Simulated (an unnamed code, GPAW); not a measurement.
# 1T-MgBr2 under alpha-Ga2Se3 ferroelectric layer, AB in an electric field

Aim: the dipole that a field along the normal induces in 1T-MgBr2 under alpha-Ga2Se3 ferroelectric layer, AB.

Main program and level: GPAW 26.7.0 and the unnamed code; unnamed-code plane waves; layer without images along its normal, relaxation of atoms and in-plane cell, with D3(BJ) dispersion, in the first sound run; inputs show where later runs differ.

Report form: the programs' logs are mostly left out.

### Step 1. Starting point

The cell holds 8 atoms: 2 Br, 1 Mg, 3 Se and 2 Ga. Cell: a = 3.860 Å, b = 3.860 Å, c = 26.196 Å, α = 90.0°, β = 90.0°, γ = 120.0°. Regions: layer 1: 1T-MgBr2, 3 atoms (2 Br and 1 Mg); layer 2: alpha-Ga2Se3 ferroelectric layer, 5 atoms (3 Se and 2 Ga). Vacuum lies along c.

### Step 2. Relaxing the atoms

The atoms are relaxed first, since the surface dipole, and with it the work function, follows the positions of the outer layers.

input.yaml

```yaml
crystal:
  lattice:
    - [3.86, 0.0, 0.0]
    - [-1.93, 3.3428580586, 0.0]
    - [0.0, 0.0, 26.1963608056]
  atoms:
    - { symbol: Br, position: [0.6666666667, 0.3333333333, 0.2672126885] }
    - { symbol: Mg, position: [0.0, 0.0, 0.3144752143] }
    - { symbol: Br, position: [0.3333333333, 0.6666666667, 0.3617377403] }
    - { symbol: Se, position: [0.3333333333, 0.6666666667, 0.4819834501] }
    - { symbol: Ga, position: [0.6666666667, 0.3333333333, 0.5292997947] }
    - { symbol: Se, position: [0.6666666667, 0.3333333333, 0.6216790385] }
    - { symbol: Ga, position: [0.0, 0.0, 0.68507076] }
    - { symbol: Se, position: [0.3333333333, 0.6666666667, 0.7327873115] }
  periodic: [true, true, false]
kpoints:
  mp_grid: { grid: [9, 9, 1] }
hamiltonian:
  xc: pbe
  dispersion: d3bj
scf:
  occupations: { method: fermi_dirac, width: 0.05 }
relax:
  f_tol: 0.01
  max_steps: 90
  cell: {}
```

Run with:

```
$ dft run input.yaml --threads 4 --pin off --max-ram 8192MiB --backend cpu --events-out ev --progress --plain --runs-dir out
```

Run time: 1.9 min. Hardware: 4 threads of Intel Xeon Platinum 8488C (Sapphire Rapids), shared host; peak memory 1.4 GiB.

Relaxation path:

```csv
step,energy less that of the first step (eV),largest force component (eV/Å),volume (Å³)
1,0.0000,1.8841,621.85
2,-0.4933,0.6733,620.30
3,-0.6778,0.3133,614.87
4,-0.7478,0.1394,605.99
5,-0.7633,0.2282,602.34
6,-0.7570,0.5049,601.30
7,-0.7688,0.0590,601.66
8,-0.7693,0.0035,600.85
9,-0.7693,0.0047,601.18
10,-0.7694,0.0033,601.72
11*,-0.7685,0.0034,601.72
```

Relaxation steps marked * repeat the geometry before them on a plane-wave basis chosen anew for their cell, so energy and pressure can jump there. Relaxation step 6 was tried and not accepted.

The run keeps the 6 symmetry operations that it works with, so distortions that break them were not tested.

```csv
cell as run,before,after,change
a (Å),3.860,3.797,-1.6 %
b (Å),3.860,3.797,-1.6 %
```

The atoms that moved most (Å, along periodic axes as changes of fractional coordinates times the final cell, across vacuum about the mean position):

```csv
atom,dx,dy,dz,length
Br1,0.000,0.000,-0.801,0.801
Mg2,0.000,0.000,-0.514,0.514
Se4,0.000,0.000,0.455,0.455
Ga5,0.000,0.000,0.366,0.366
Se6,0.000,0.000,0.288,0.288
Br3,0.000,0.000,-0.228,0.228
Se8,0.000,0.000,0.218,0.218
Ga7,0.000,0.000,0.216,0.216
```

Numbers from this step:

```
free energy         : -31472.4842 eV
gap by band count   : 1.049 eV
symmetry operations : 6
```

The relaxation lowered the energy of the cell by 0.768 eV.

### Step 3. Plane waves, PBE

The work function is the vacuum plateau of the electrostatic potential less the Fermi level; a dipole layer lets the two faces have plateaus of their own.

This step: GPAW, PAW setups; slab in vacuum (GPAW 26.7.0).

The cell differs from the one that the last finished run ended in (c 48.193 → 27.215 Å).

run.py

```python
import json
import numpy as np
from ase import Atoms
from gpaw import GPAW, PW

slab = Atoms(
    ['Br', 'Mg', 'Br', 'Se', 'Ga', 'Se', 'Ga', 'Se'],
    positions=[
        [1.89850, 1.09610, 7.00000],
        [-0.00000, 0.00000, 8.52526],
        [-0.00000, 2.19220, 10.04859],
        [-0.00000, 2.19220, 13.88239],
        [1.89850, 1.09610, 15.03237],
        [1.89850, 1.09610, 17.37422],
        [0.00000, 0.00000, 18.96327],
        [-0.00000, 2.19220, 20.21518]],
    cell=[[3.797, -0.0, -0.0], [-1.8985, 3.2883, -0.0], [-0.0, -0.0, 27.2152]],
    pbc=[True, True, False])

slab.calc = GPAW(mode=PW(400), xc='PBE', kpts={'size': (9, 9, 1), 'gamma': True},
                 occupations={'name': 'fermi-dirac', 'width': 0.05}, nbands='140%',
                 convergence={'density': 1e-05}, maxiter=200,
                 poissonsolver={'dipolelayer': 'xy'},
                 symmetry={'tolerance': 1e-3}, txt='slab.txt')
result = {}
energy = slab.get_potential_energy()
fermi = slab.calc.get_fermi_level()
v = slab.calc.get_electrostatic_potential().mean((0, 1)) - fermi
n = slab.calc.get_pseudo_density().mean((0, 1))
L = slab.cell[2, 2]
z = np.arange(len(v)) * L / len(v)
low, high = slab.positions[:, 2].min(), slab.positions[:, 2].max()
below, above = np.interp([low - 4.8, high + 4.8], z, v)
slopes = [np.interp(x, z, np.gradient(v, z)) for x in (low - 4.8, high + 4.8)]
eps = np.array([[slab.calc.get_eigenvalues(k, s) for k in range(len(slab.calc.get_ibz_k_points()))]
                for s in range(slab.calc.get_number_of_spins())]) - fermi
top, bottom = eps[eps < 0].max(), eps[eps > 0].min()
dipole = slab.get_dipole_moment()[2]
print(f'energy {energy:.4f} eV, Fermi level {fermi:.4f} eV, dipole {dipole:.5f} e A')
print(f'potential 4.8 A off the faces, from the Fermi level: lower {below:.4f} eV, upper {above:.4f} eV')
print(f'slope of the potential there: lower {slopes[0]:.5f}, upper {slopes[1]:.5f} eV/A')
print(f'nearest levels on the mesh: {top:.4f} and {bottom:.4f} eV')
print('magnetic moment', round(slab.get_magnetic_moment(), 3))
result.update(energy=energy, fermi=fermi, dipole=dipole, below=below, above=above, slopes=slopes, edges=[top, bottom],
              z=z.tolist(), v=v.tolist(), n=n.tolist(), positions=slab.positions.tolist(),
              forces=slab.get_forces(apply_constraint=False).tolist(), moments=slab.get_magnetic_moments().tolist())
json.dump(result, open('result.json', 'w'))
```

Run with:

```
$ OMP_NUM_THREADS=1 OPENBLAS_NUM_THREADS=1 python run.py
```

Hardware: 1 thread.

Numbers from this step:

| Property | Result |
| --- | --- |
| dipole along the normal | -0.08241 e·Å |
| levels nearest the Fermi level on the mesh | -0.5826, 0.4760 eV from the Fermi level |
| upper work function | 5.469 eV |
| lower work function | 4.276 eV |
| upper ionisation energy | 6.051 eV |

The electrostatic potential energy of an electron (without an applied field's), less the Fermi level, planar mean oscillates, so the rows of the table below give means over windows of 1 Å about each position, cut where the curve ends. Its maxima inside the range that stand out by 2 % of the span (Å: eV): 7.9: -3.60, 9.2: -3.61, 11.9: 3.99, 14.6: -8.65, 16.3: 1.86, 18.1: -2.57, 19.5: -6.13. Its minima: 7.0: -13.4, 8.5: -7.31, 10.0: -13.4, 13.9: -16.5, 15.0: -10.2, 17.4: -14.2, 19.0: -9.18, 20.2: -15.0.

Electrostatic potential energy of an electron (without an applied field's), less the Fermi level, planar mean against z; means over each step:

```csv
z (Å),"electrostatic potential energy of an electron (without an applied field's), less the Fermi level, planar mean (eV)"
0,4.50
1,4.28
2,4.28
3,4.28
4,4.27
5,4.16
6,1.56
7,-9.99
8,-5.06
9,-5.13
10,-10.1
11,1.09
12,3.87
13,0.0281
14,-12.7
15,-8.61
16,0.236
17,-6.91
18,-5.49
19,-7.53
20,-10.8
21,0.0331
22,5.16
23,5.45
24,5.47
25,5.47
26,5.47
27,5.37
```

The pseudo valence density, planar mean oscillates, so the rows of the table below give means over windows of 1 Å about each position, cut where the curve ends. Its maxima inside the range that stand out by 2 % of the span (Å: e/Å³): 7.3: 0.356, 8.4: 1.04, 9.7: 0.355, 13.4: 0.289, 14.3: 0.401, 15.6: 0.146, 17.1: 0.291, 17.7: 0.341, 19.7: 0.387, 20.5: 0.290. Its minima: 7.8: 0.256, 9.1: 0.255, 11.9: 0.0127, 13.8: 0.193, 15.1: 0.0502, 16.0: 0.115, 17.3: 0.193, 19.0: 0.0615, 20.3: 0.193.

Pseudo valence density, planar mean against z; means over each step:

z (Å), pseudo valence density, planar mean (e/Å³) and a bar:
```
        3       0.00 
        4       0.00 
        5       0.01 
        6       0.13 #######
        7       0.33 ###################
        8       0.48 ############################
        9       0.51 ##############################
       10       0.33 ###################
       11       0.14 ########
       12       0.02 #
       13       0.15 #########
       14       0.30 ##################
       15       0.16 #########
       16       0.13 ########
       17       0.23 ##############
       18       0.28 ################
       19       0.16 #########
       20       0.30 #################
       21       0.17 ##########
       22       0.02 #
       23       0.00 
       24       0.00
```

Force by atom:

```csv
atom,x (eV/Å),y (eV/Å),z (eV/Å),size
Br1,0.000,0.000,-0.074,0.074
Mg2,0.000,0.000,-0.025,0.025
Br3,0.000,0.000,-0.001,0.001
Se4,0.000,0.000,-0.125,0.125
Ga5,0.000,0.000,-0.086,0.086
Se6,0.000,0.000,0.161,0.161
Ga7,0.000,0.000,0.002,0.002
Se8,0.000,0.000,0.149,0.149
```

The layer is gapped, so the Fermi level lies somewhere inside the gap, set by smearing and numerics, and these work functions are no property of the material; the band edges below the vacuum level are. The potential is flat to 3.9e-5 eV/Å where it is read, so the vacuum is wide enough. The geometry is the other program's minimum (found with a dispersion term); here the largest force on a free atom is 0.16 eV/Å.

### Step 4. In a field

A uniform field along the normal polarises the slab; the atoms stay fixed, so this is the electronic response alone.

run.py, as its differences from that of step 3:

```diff
@@ -4,2 +4,3 @@
 from gpaw import GPAW, PW
+from gpaw.external import ConstantElectricField
 
@@ -23,2 +24,3 @@
                  poissonsolver={'dipolelayer': 'xy'},
+                 external=ConstantElectricField(-0.2, [0, 0, 1]),
                  symmetry={'tolerance': 1e-3}, txt='slab.txt')
```

Numbers from this step:

* dipole along the normal: -0.2568 e·Å
* levels nearest the Fermi level on the mesh: -0.6052, 0.5084 eV from the Fermi level
* potential below the slab, the applied field's own ramp left out: 3.258 eV from the Fermi level
* potential above the slab, the applied field's own ramp left out: 6.980 eV from the Fermi level

The electrostatic potential energy of an electron (without an applied field's), less the Fermi level, planar mean oscillates, so the rows of the table below give means over windows of 1 Å about each position, cut where the curve ends. Its maxima inside the range that stand out by 2 % of the span (Å: eV): 7.9: -4.26, 9.2: -4.10, 12.0: 3.86, 14.6: -8.42, 16.3: 2.40, 18.1: -1.68, 19.5: -4.98, 25.6: 6.98. Its minima: 7.0: -14.2, 8.5: -7.88, 10.0: -13.7, 13.9: -16.4, 15.0: -9.92, 17.4: -13.5, 19.0: -8.13, 20.2: -13.7.

The electrostatic potential energy of an electron (without an applied field's), less the Fermi level, planar mean by z; means over each step:

```csv
z (Å),"electrostatic potential energy of an electron (without an applied field's), less the Fermi level, planar mean (eV)"
0,3.96
1,3.26
2,3.26
3,3.26
4,3.25
5,3.15
6,0.600
7,-10.8
8,-5.71
9,-5.64
10,-10.4
11,0.899
12,3.75
13,-0.0159
14,-12.6
15,-8.30
16,0.718
17,-6.24
18,-4.63
19,-6.48
20,-9.57
21,1.44
22,6.65
23,6.96
24,6.98
25,6.98
26,6.98
27,6.68
```

Force by atom:

```csv
atom,x (eV/Å),y (eV/Å),z (eV/Å),size
Br1,0.000,0.000,-0.027,0.027
Mg2,0.000,0.000,-0.120,0.120
Br3,0.000,0.000,0.047,0.047
Se4,0.000,0.000,-0.100,0.100
Ga5,0.000,0.000,-0.140,0.140
Se6,0.000,0.000,0.214,0.214
Ga7,0.000,0.000,-0.048,0.048
Se8,0.000,0.000,0.174,0.174
```

The dipole is now -0.257 e Å, against -0.082 in the run without a field.

### Step 5. In a field

run.py, as its differences from that of step 4:

```diff
@@ -24,3 +24,3 @@
                  poissonsolver={'dipolelayer': 'xy'},
-                 external=ConstantElectricField(-0.2, [0, 0, 1]),
+                 external=ConstantElectricField(-0.1, [0, 0, 1]),
                  symmetry={'tolerance': 1e-3}, txt='slab.txt')
```

Numbers from this step:

```yaml
dipole_along_the_normal: -0.1696 e·Å
levels_nearest_the_fermi_level_on_the_mesh: -0.5946, 0.4921 eV from the Fermi level
potential_below_the_slab_the_applied_field_s_own_ramp_left_out: 3.766 eV from the Fermi level
potential_above_the_slab_the_applied_field_s_own_ramp_left_out: 6.223 eV from the Fermi level
```

The electrostatic potential energy of an electron (without an applied field's), less the Fermi level, planar mean oscillates, so the rows of the table below give means over windows of 1 Å about each position, cut where the curve ends. Its maxima inside the range that stand out by 2 % of the span (Å: eV): 7.9: -3.93, 9.2: -3.86, 11.9: 3.93, 14.6: -8.53, 16.3: 2.13, 18.1: -2.12, 19.5: -5.55, 25.3: 6.22. Its minima: 7.0: -13.8, 8.5: -7.60, 10.0: -13.6, 13.9: -16.4, 15.0: -10.1, 17.4: -13.8, 19.0: -8.66, 20.2: -14.3.

The electrostatic potential energy of an electron (without an applied field's), less the Fermi level, planar mean by z; means over each step:

```csv
z (Å),"electrostatic potential energy of an electron (without an applied field's), less the Fermi level, planar mean (eV)"
0,4.23
1,3.77
2,3.77
3,3.77
4,3.76
5,3.66
6,1.08
7,-10.4
8,-5.39
9,-5.38
10,-10.3
11,0.995
12,3.81
13,0.00529
14,-12.7
15,-8.46
16,0.477
17,-6.57
18,-5.06
19,-7.00
20,-10.2
21,0.736
22,5.91
23,6.21
24,6.22
25,6.22
26,6.22
27,6.03
```

Force by atom:

```csv
atom,x (eV/Å),y (eV/Å),z (eV/Å),size
Br1,0.000,0.000,-0.050,0.050
Mg2,0.000,0.000,-0.072,0.072
Br3,0.000,0.000,0.023,0.023
Se4,0.000,0.000,-0.112,0.112
Ga5,0.000,0.000,-0.113,0.113
Se6,0.000,0.000,0.187,0.187
Ga7,0.000,0.000,-0.023,0.023
Se8,0.000,0.000,0.161,0.161
```

The dipole is now -0.170 e Å, against -0.082 in the run without a field.

### Step 6. In a field

run.py, as its differences from that of step 5:

```diff
@@ -24,3 +24,3 @@
                  poissonsolver={'dipolelayer': 'xy'},
-                 external=ConstantElectricField(-0.1, [0, 0, 1]),
+                 external=ConstantElectricField(-0.05, [0, 0, 1]),
                  symmetry={'tolerance': 1e-3}, txt='slab.txt')
```

The electrostatic potential energy of an electron (without an applied field's), less the Fermi level, planar mean oscillates, so the rows of the table below give means over windows of 1 Å about each position, cut where the curve ends. Its maxima inside the range that stand out by 2 % of the span (Å: eV): 7.9: -3.76, 9.2: -3.74, 11.9: 3.96, 14.6: -8.59, 16.3: 1.99, 18.1: -2.35, 19.5: -5.84, 25.6: 5.85. Its minima: 7.0: -13.6, 8.5: -7.45, 10.0: -13.5, 13.9: -16.5, 15.0: -10.2, 17.4: -14.0, 19.0: -8.92, 20.2: -14.7.

The electrostatic potential energy of an electron (without an applied field's), less the Fermi level, planar mean by z; means over each step:

```csv
z (Å),"electrostatic potential energy of an electron (without an applied field's), less the Fermi level, planar mean (eV)"
0,4.36
1,4.02
2,4.02
3,4.02
4,4.02
5,3.91
6,1.32
7,-10.2
8,-5.23
9,-5.26
10,-10.2
11,1.04
12,3.84
13,0.0164
14,-12.7
15,-8.54
16,0.356
17,-6.74
18,-5.28
19,-7.26
20,-10.5
21,0.385
22,5.53
23,5.83
24,5.84
25,5.85
26,5.85
27,5.70
```

### Step 7. In a field

run.py, as its differences from that of step 6:

```diff
@@ -24,3 +24,3 @@
                  poissonsolver={'dipolelayer': 'xy'},
-                 external=ConstantElectricField(-0.05, [0, 0, 1]),
+                 external=ConstantElectricField(0.05, [0, 0, 1]),
                  symmetry={'tolerance': 1e-3}, txt='slab.txt')
```

### Step 8. In a field

run.py, as its differences from that of step 7:

```diff
@@ -24,3 +24,3 @@
                  poissonsolver={'dipolelayer': 'xy'},
-                 external=ConstantElectricField(0.05, [0, 0, 1]),
+                 external=ConstantElectricField(0.1, [0, 0, 1]),
                  symmetry={'tolerance': 1e-3}, txt='slab.txt')
```

The electrostatic potential energy of an electron (without an applied field's), less the Fermi level, planar mean oscillates, so the rows of the table below give means over windows of 1 Å about each position, cut where the curve ends. Its maxima inside the range that stand out by 2 % of the span (Å: eV): 7.9: -3.26, 9.2: -3.37, 11.9: 4.06, 14.6: -8.76, 16.2: 1.60, 18.1: -3.02, 19.5: -6.70. Its minima: 7.0: -13.0, 8.5: -7.02, 10.0: -13.2, 13.9: -16.5, 15.0: -10.4, 17.4: -14.6, 19.0: -9.70, 20.2: -15.6.

Table of electrostatic potential energy of an electron (without an applied field's), less the Fermi level, planar mean by z; means over each step:

```csv
z (Å),"electrostatic potential energy of an electron (without an applied field's), less the Fermi level, planar mean (eV)"
0,4.78
1,4.79
2,4.79
3,4.79
4,4.78
5,4.67
6,2.04
7,-9.58
8,-4.74
9,-4.87
10,-9.93
11,1.19
12,3.94
13,0.0526
14,-12.8
15,-8.77
16,-0.00287
17,-7.24
18,-5.93
19,-8.05
20,-11.4
21,-0.669
22,4.42
23,4.70
24,4.72
25,4.72
26,4.72
27,4.72
```

The dipole is now 0.00495 e Å, against -0.082 in the run without a field.

(Continued in part 2 of 2.)

[Logs are printed without paths, hosts, clocks, repeated set-up lines and the standing remarks that a program may print on its own settings, such as how far it seeks lower states.]

[Hosts, paths, dates, database ids (printed as entryN), source tags and the programs' standing remarks are cut or masked in the printed files.]
